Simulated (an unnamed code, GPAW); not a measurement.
# STM contrast on V2NO2 MXene bilayer, AA, part 3 of 4

Aim: Tersoff-Hamann images of V2NO2 MXene bilayer, AA at several biases.

GPAW 26.7.0 and the unnamed code; unnamed-code plane waves; layer without images along its normal, relaxation of atoms and in-plane cell, with D3(BJ) dispersion (the session's first sound run).

So far, upper work function (eV): step 3 (plane waves, PBE) 6.14.

## 4. A second plane-wave code

A second program with its own datasets checks the number independently.

This step: unnamed-code plane waves; slab in vacuum with a dipole correction (unnamed code).

The input, input.yaml:

```yaml
crystal:
  lattice:
    - [2.8971585977, 0.0, 0.0]
    - [-1.4485792989, 2.5090129444, 0.0]
    - [0.0, 0.0, 47.8869234649]
  atoms:
    - { symbol: O, position: [0.3333333333, 0.6666666667, 0.1975976899] }
    - { symbol: V, position: [0.6666666667, 0.3333333333, 0.2179148457], spin: 2.0 }
    - { symbol: "N", position: [0.0, 0.0, 0.2428463723] }
    - { symbol: V, position: [0.3333333333, 0.6666666667, 0.2677985991], spin: 2.0 }
    - { symbol: O, position: [0.6666666667, 0.3333333333, 0.2879422908] }
    - { symbol: O, position: [0.3333333333, 0.6666666667, 0.3394411301] }
    - { symbol: V, position: [0.6666666667, 0.3333333333, 0.3595848315], spin: -2.0 }
    - { symbol: "N", position: [0.0, 0.0, 0.3845370429] }
    - { symbol: V, position: [0.3333333333, 0.6666666667, 0.4094685608], spin: -2.0 }
    - { symbol: O, position: [0.6666666667, 0.3333333333, 0.429785728] }
magnetization:
  spin_polarized: true
kpoints:
  mp_grid: { grid: [12, 12, 1] }
hamiltonian:
  xc: pbe
scf:
  occupations: { method: fermi_dirac, width: 0.05 }
efield:
  axis: 3
  dipole_correction: true
  ramp_width: 0.05
output:
  forces: true
  band_densities:
    - { e_range: [-2.0, 0] }
    - { e_range: [-1.0, 0] }
    - { e_range: [0, 1.5] }
  write_potential: true
  write_density: true
  volumetric_format: npy
```

The run is started by

```
> dft run input.yaml --threads 4 --pin off --max-ram 8192MiB --backend cpu --events-out ev --progress --plain --runs-dir out
```

Numbers of over 12 decimals in the logs are rounded to 6 here.

What it wrote:

```text
[...]
Crystal: 10 atoms, lattice volume = 348.090 Å³
Basis set: ecut = 420 eV, 6773 PW (Γ), exchange–correlation on 40×40×648 points (8 copies of the dense FFT grid, shifted against one another)
Bands: 57, of which v1, the nominal top of the filled ones, is band 43 counted from 1 (42 counted from 0)
Symmetry: 6 space group operations
k-points: 19 of 144 (time reversal used)
[...]
Starting moments: Σ|m| = 8 μB on 4 of 10 sites
[...]
SCF iter   1: F=—  HF=-14711.793595 eV  |F-HF|=—  |Δ(HF+E_count)|=         —  Δρ=7.83e-2 (↑7.83e-2 ↓7.83e-2)  dr2=5.25e1  dr2_m=8.32e0  M=0.001 μB ∫|m|=1.167 μB  β_m=0.30  ethr=3.10e-3  p=-0.000 e·Å  D=-2.24e-7 V/Å  ΔV_dip=0.00 eV  dr2_dipole=6.47e-8  V_vac-E_F(+/−)=7.52/7.52 eV  ⟨swp⟩=8.8  Hψ=10969  notcnv=0  defer=10
[...]
efield: sawtooth ramp at fractional position 0.7887 (placed from the atoms, in the widest stretch of the axis that holds none; the zero of the levels goes with the place), width 0.0500; the density the first Hamiltonian is built on has a dipole p = -0.000 e·Å; the dipole correction subtracts the counter field D = -2.24e-7 V/Å, which shifts the + side's vacuum level by +0.00 eV against the − side's; the planar-averaged density in the ramp window peaks in size at 1.5e-6 e/Å³
[...]
SCF iter   2: F=—  HF=-14699.777162 eV  |F-HF|=—  |Δ(HF+E_count)|=    1.20e1  Δρ=4.65e-2 (↑4.64e-2 ↓4.65e-2)  dr2=1.61e1  dr2_m=3.68e0  M=0.003 μB ∫|m|=1.333 μB  β_m=0.51  ethr=3.10e-3  p=-0.000 e·Å  D=-2.00e-4 V/Å  ΔV_dip=0.01 eV  dr2_dipole=2.58e-5  V_vac-E_F(+/−)=6.80/6.79 eV  ⟨swp⟩=4.0  Hψ=5993  notcnv=0  defer=52
density mixer auto → msr1: a metal under ldos (density of states about μ 2.03 of a free-electron gas's, 32 screened modes)
SCF iter   3: F=—  HF=-14694.285432 eV  |F-HF|=—  |Δ(HF+E_count)|=    5.49e0  Δρ=8.11e-3 (↑8.10e-3 ↓8.11e-3)  dr2=2.71e-1  dr2_m=9.48e-2  M=-0.003 μB ∫|m|=1.570 μB  β_m=0.62  ethr=3.10e-3  p=-0.000 e·Å  D=-4.30e-5 V/Å  ΔV_dip=0.00 eV  dr2_dipole=1.62e-6  V_vac-E_F(+/−)=6.27/6.27 eV  ⟨swp⟩=4.6  Hψ=6059  notcnv=0  defer=52
[...]
SCF iter  24: F=-14694.591319 eV  HF=-14694.591319 eV  |F-HF|=1.38e-8  |Δ(HF+E_count)|=   8.16e-9  Δρ=6.24e-7 (↑2.12e-7 ↓6.24e-7)  dr2=1.37e-8  dr2_m=2.10e-10  M=0.000 μB ∫|m|=3.978 μB  ethr=6.33e-12  p=-0.000 e·Å  D=-2.37e-7 V/Å  ΔV_dip=0.00 eV  dr2_dipole=1.66e-9  V_vac-E_F(+/−)=6.11/6.11 eV  ⟨swp⟩=16.9  Hψ=16261  notcnv=0
SCF 1 converged in 24 iterations: F = -14694.591319 eV  dr2 = 1.37e-8
[...]
WARN: The output density's exchange-correlation potential varies sharply where the density is thin. Do not read a vacuum level from v_tot or v_xc, or from such a field of the output density. On a cell that repeats whose density bears no net charge and no dipole along the vacuum's axis use v_es (v_loc + v_h of the components); under efield.dipole_correction with no amplitude use v_es + v_field, which holds any externa [...]
NSCF: frozen V_eff on 3 k-points
efield: sawtooth ramp at fractional position 0.7887 (kept from the solve that this one continues, or follows in the run), width 0.0500; the density the first Hamiltonian is built on has a dipole p = -0.000 e·Å; the dipole correction subtracts the counter field D = -2.37e-7 V/Å, which shifts the + side's vacuum level by +0.00 eV against the − side's; the planar-averaged density in the ramp window peaks in size at 1.4e-6 e/Å³
SCF converged after 24 iterations
Magnetization: 0.0000 μB (43.0000 up, 43.0000 down)
Absolute magnetization: 3.9777 μB (∫|ρ↑−ρ↓|, with the PAW one-centre terms)
[...]
Per-site moments (μB) at R_I (Å): [(0.010020, 0.798209), (0.726183, 0.798209), (0.000158837, 0.847708), (-0.724433, 0.796492), (-0.00846276, 0.796492), (0.00846301, 0.796492), (0.724437, 0.796492), (-0.000158974, 0.847708), (-0.726188, 0.798209), (-0.010020, 0.798209)]
Free energy (F): -14694.591319 eV
[...]
Internal energy: -14694.530420 eV  (E = F + TS)
E sigma→0 (E₀):  -14694.560869 eV
Entropy (-TS):   -0.060899 eV (-6.090 meV/atom)
Fermi energy:    -0.701946 eV
Dipole field:    D = -0.000042 V/Å  (p = -0.000080 e·Å, saw-weighted, corrected)
Work function:   Φ+ = 6.1109 eV   Φ− = 6.1089 eV
Levels:          The Fermi level and band energies are counted from a zero that moves with the ramp; work functions are not
[...]
--- Forces (eV/Å), atoms counted from 1 ---
  atom   1  O      0.00000000     0.00000000    -0.05685810
  atom   2  V      0.00000000     0.00000000    -0.11852180
  atom   3  N      0.00000000    -0.00000000    -0.01220942
  atom   4  V     -0.00000000    -0.00000000    -0.02378157
  atom   5  O      0.00000000    -0.00000000     0.00776646
  atom   6  O     -0.00000000     0.00000000    -0.00776429
  atom   7  V      0.00000000     0.00000000     0.02380134
  atom   8  N     -0.00000000     0.00000000     0.01220894
  atom   9  V      0.00000000    -0.00000000     0.11850580
  atom  10  O      0.00000000    -0.00000000     0.05684803
  max |Σ_I F_I| component: 4.60e-6 eV/Å
--- Band table (eV; the first three rows and the last of 38) ---
  k-point 0 ↑: bands = [... 39 lower, -3.0834, -1.7983, -1.7983, -1.7940, -1.7940, -0.7271, -0.6337, -0.3140, ... 10 higher]
  k-point 1 ↑: bands = [... 39 lower, -3.1107, -1.6469, -1.6244, -1.4947, -1.4831, -0.7194, -0.6677, -0.2541, ... 10 higher]
  k-point 2 ↑: bands = [... 39 lower, -3.1925, -1.6641, -1.5931, -1.1194, -1.1057, -0.4737, -0.4504, -0.0271, ... 10 higher]
  k-point 18 ↓: bands = [... 39 lower, -4.5412, -1.0115, -0.9826, -0.9330, -0.9229, -0.2156, -0.1299, 0.0822, ... 10 higher]
--- Band densities, each state counted as filled ---
  window                                       electrons  max residual (eV)  cut levels
  e_range: [-2, 0]                   3.006944 + 3.006944             1.2e-8           0
  e_range: [-1, 0]                   2.562500 + 2.562500             1.2e-8           0
  e_range: [0, 1.5]                  7.159722 + 7.159722             2.5e-4           0
```

Elapsed: 74 s, on 4 threads of Arm Neoverse V1, shared host; peak memory 1.1 GiB.

In the SCF lines HF is the Harris–Foulkes energy and dr2 the Hartree energy of the density residual, in eV; the loop may stop once dr2 is under the threshold and the program's other checks hold. Hψ counts applications of the Hamiltonian.

This step gave:

* free energy: -14694.5913 eV
* upper work function: 6.111 eV
* lower work function: 6.109 eV
* dipole along the normal: -8.04e-5 e·Å
* dipole field: -4.18e-5 V/Å
* vacuum level above: 5.409 eV
* vacuum level below: 5.407 eV
* corrugation e range -2 0 3: 0.2325 Å
* decay e range -2 0: 1.438 Å⁻¹
* apparent barrier e range -2 0: 7.883 eV, hbar² kappa² / 2m (holds the in-plane momentum too)
* corrugation e range -1 0 3: 0.1848 Å
* decay e range -1 0: 1.409 Å⁻¹
* apparent barrier e range -1 0: 7.561 eV, hbar² kappa² / 2m (holds the in-plane momentum too)
* corrugation e range 0 1.5 3: 0.1851 Å
* decay e range 0 1.5: 1.312 Å⁻¹
* apparent barrier e range 0 1.5: 6.555 eV, hbar² kappa² / 2m (holds the in-plane momentum too)

The electrostatic potential energy of an electron (with the applied field's), less the Fermi level, planar mean oscillates, so the rows of the table below give means over windows of 2 Å about each position, cut where the curve ends. Its maxima inside the range that stand out by 2 % of the span (Å: eV): 11.2: -9.83, 12.0: -9.87, 15.1: 5.43, 18.0: -9.82, 18.8: -9.86. Its minima: 10.5: -13.0, 11.7: -11.0, 13.3: -13.1, 16.7: -13.1, 18.5: -11.0, 19.7: -13.0.

The electrostatic potential energy of an electron (with the applied field's), less the Fermi level, planar mean by z; means over each step:

z (Å), electrostatic potential energy of an electron (with the applied field's), less the Fermi level, planar mean (eV) and a bar from the least value:
```
        0        6.1 ##############################
        2        6.1 ##############################
        4        6.1 ##############################
        6        6.1 ##############################
        8        5.3 #############################
       10      -10.3 #
       12      -11.0 
       14       -4.3 ############
       16       -3.9 ############
       18      -11.1 
       20      -10.5 #
       22        5.2 ############################
       24        6.1 ##############################
       26        6.1 ##############################
       28        6.1 ##############################
       30        6.1 ##############################
       32        6.1 ##############################
       34        6.1 ##############################
       36        6.1 ##############################
       38        6.1 ##############################
       40        6.1 ##############################
       42        6.1 ##############################
       44        6.1 ##############################
       46        6.1 ##############################
```

The valence density, planar mean (density) oscillates, so the rows of the table below give means over windows of 1 Å about each position, cut where the curve ends. Its maxima inside the range that stand out by 2 % of the span (Å: e/Å³): 9.5: 1.03, 10.5: 1.83, 11.7: 0.818, 12.9: 1.86, 13.7: 1.04, 16.3: 1.04, 17.1: 1.84, 18.5: 0.816, 19.7: 1.85, 20.5: 1.04. Its minima: 9.8: 0.984, 11.2: 0.683, 12.1: 0.669, 13.4: 0.997, 15.1: 0.0453, 16.6: 0.995, 17.9: 0.680, 18.9: 0.672, 20.2: 0.983.

The valence density, planar mean by z; means over each step:

| z (Å) | density (e/Å³) | rho spin (e/Å³) |
| --- | --- | --- |
| 6 | 1.2e-5 | 4.4e-7 |
| 7 | 4.0e-4 | 5.9e-6 |
| 8 | 0.0172 | 1.8e-4 |
| 9 | 0.501 | 0.00542 |
| 10 | 1.32 | 0.0697 |
| 11 | 1.02 | 0.0541 |
| 12 | 0.821 | -0.0261 |
| 13 | 1.46 | -0.0919 |
| 14 | 0.731 | -0.0105 |
| 15 | 0.0825 | -7.3e-5 |
| 16 | 0.694 | 0.00929 |
| 17 | 1.45 | 0.0893 |
| 18 | 0.845 | 0.0302 |
| 19 | 0.975 | -0.0489 |
| 20 | 1.35 | -0.0744 |
| 21 | 0.542 | -0.00602 |
| 22 | 0.0204 | -2.1e-4 |
| 23 | 4.7e-4 | -6.6e-6 |
| 24 | 1.3e-5 | -4.9e-7 |

E_range_-2_0. The planar mean of the window's density by height over the top atom:

| height over the top atom (Å) | planar mean of the window's density (e/Å³) |
| --- | --- |
| 1.50 | 7.4e-4 |
| 1.90 | 2.1e-4 |
| 2.10 | 1.1e-4 |
| 2.50 | 3.3e-5 |
| 2.70 | 1.8e-5 |
| 3.10 | 5.6e-6 |
| 3.30 | 3.1e-6 |
| 3.70 | 9.6e-7 |
| 3.90 | 5.4e-7 |
| 4.30 | 1.7e-7 |
| 4.50 | 9.7e-8 |
| 4.90 | 3.1e-8 |
| 5.10 | 1.8e-8 |
| 5.50 | 5.9e-9 |
| 5.70 | 3.4e-9 |
| 6.10 | 1.1e-9 |
| 6.30 | 6.5e-10 |
| 6.70 | 2.2e-10 |
| 6.90 | 1.3e-10 |
| 7.30 | 4.3e-11 |
| 7.50 | 2.5e-11 |
| 7.90 | 8.5e-12 |

Density over a1 and a2. Constant height 3 Å over the top atom, window e_range_-2_0.

Ten even steps from '0' (0.53 × 1e-5 e/Å³) to '9' (1.04 × 1e-5 e/Å³):
```
33333333333333333333
33322222222222223333
33222111111112223333
33221110001112233333
33211000000112334444
43211000001123445554
43210000001234555555
43210000012345666665
43210000123456777765
43211011234567888765
43211112345688998865
43211123456889998865
43222234567899998765
43222345678999998765
33223345678999987654
33333455678888876554
33333455677887765543
33333455666666655433
33333445555555544333
33333344444444433333
```
Columns: a1 from 0 to 0.95; rows upwards: a2 from 0 to 0.95.

Tip height over the top atom over a1 and a2. Constant current at the density 7.465e-06 e/Å^3, window e_range_-2_0.

Ten even steps from '0' (2.87 Å) to '9' (3.10 Å):
```
44444444444444444444
44443333333333344444
44433222222223344444
44332211111223344555
54322100001223455555
54321000001234566666
54321000012345667766
54321000123456777776
54321001234567888876
54321112345678898876
54322223456789999876
54322234567899999876
54333345678999999876
54333456788999998876
54444566789999998766
44444567788999887765
44445567788888877655
44445566777777766554
44445566666666665544
44444555555555554444
```
Columns: a1 from 0 to 0.95; rows upwards: a2 from 0 to 0.95.

E_range_-1_0. The planar mean of the window's density by height over the top atom:

| height over the top atom (Å) | planar mean of the window's density (e/Å³) |
| --- | --- |
| 1.50 | 5.2e-4 |
| 1.90 | 1.5e-4 |
| 2.10 | 8.4e-5 |
| 2.50 | 2.6e-5 |
| 2.70 | 1.5e-5 |
| 3.10 | 4.6e-6 |
| 3.30 | 2.6e-6 |
| 3.70 | 8.3e-7 |
| 3.90 | 4.7e-7 |
| 4.30 | 1.5e-7 |
| 4.50 | 8.8e-8 |
| 4.90 | 2.9e-8 |
| 5.10 | 1.7e-8 |
| 5.50 | 5.5e-9 |
| 5.70 | 3.2e-9 |
| 6.10 | 1.1e-9 |
| 6.30 | 6.2e-10 |
| 6.70 | 2.1e-10 |
| 6.90 | 1.2e-10 |
| 7.30 | 4.2e-11 |
| 7.50 | 2.4e-11 |
| 7.90 | 8.3e-12 |

Density over a1 and a2. Constant height 3 Å over the top atom, window e_range_-1_0.

Ten even steps from '0' (4.76 × 1e-6 e/Å³) to '9' (8.10 × 1e-6 e/Å³):
```
22222233333333222222
22222222222222222222
32222111111112222333
32221100000112223333
32211000000112233443
33210000000123344444
43210000001234455554
43210000012345666665
43210000123456777765
43210001234567888765
43211112345688998865
43211123456889998865
43222234567899998765
32222234678999998764
32222345678999987654
32223345678888876543
32233445677887765443
22233445666666654433
22233344555555443332
22233334444444333322
```
Columns: a1 from 0 to 0.95; rows upwards: a2 from 0 to 0.95.

Tip height over the top atom over a1 and a2. Constant current at the density 6.117e-06 e/Å^3, window e_range_-1_0.

Ten even steps from '_' (2.90 Å) to '@' (3.09 Å):
```
----------====================----------
----------------------------------------
==------::::::::::::::::::::------======
==----::::..............::::----========
====--::....________....::--====++++++++
====--::..__________..::--====++++**++++
++==--::..________..::--==++++********++
++==--::..______..::--==++**##########**
++==--::..____..::--==++**##%%%%%%%%##**
++==--::......::--==++**##%%%%%%%%%%##**
++==--::....::--==++**##%%@@@@@@@@%%##**
++==--::::::--==++**##%%@@@@@@@@@@%%##**
++==--::::--==++**##%%@@@@@@@@@@@@%%##**
====------====++##%%%%@@@@@@@@@@%%%%##++
==--------==++**##%%%%@@@@@@@@%%%%##**++
==------==++++**##%%%%@@@@@@%%%%##**++++
==----====++****##%%%%%%%%%%%%##****++==
------====++++**##############**++++====
------====++++++************++++++====--
------========++++++++++++++========----
```
Columns: a1 from 0 to 0.95; rows upwards: a2 from 0 to 0.95.

(Part 3 of 4 ends here.)

[Logs are printed without paths, hosts, clocks, repeated set-up lines and the standing remarks that a program may print on its own settings, such as how far it seeks lower states.]

[Hosts, paths, dates, database ids (printed as entryN), source tags and the programs' standing remarks are cut or masked in the printed files.]
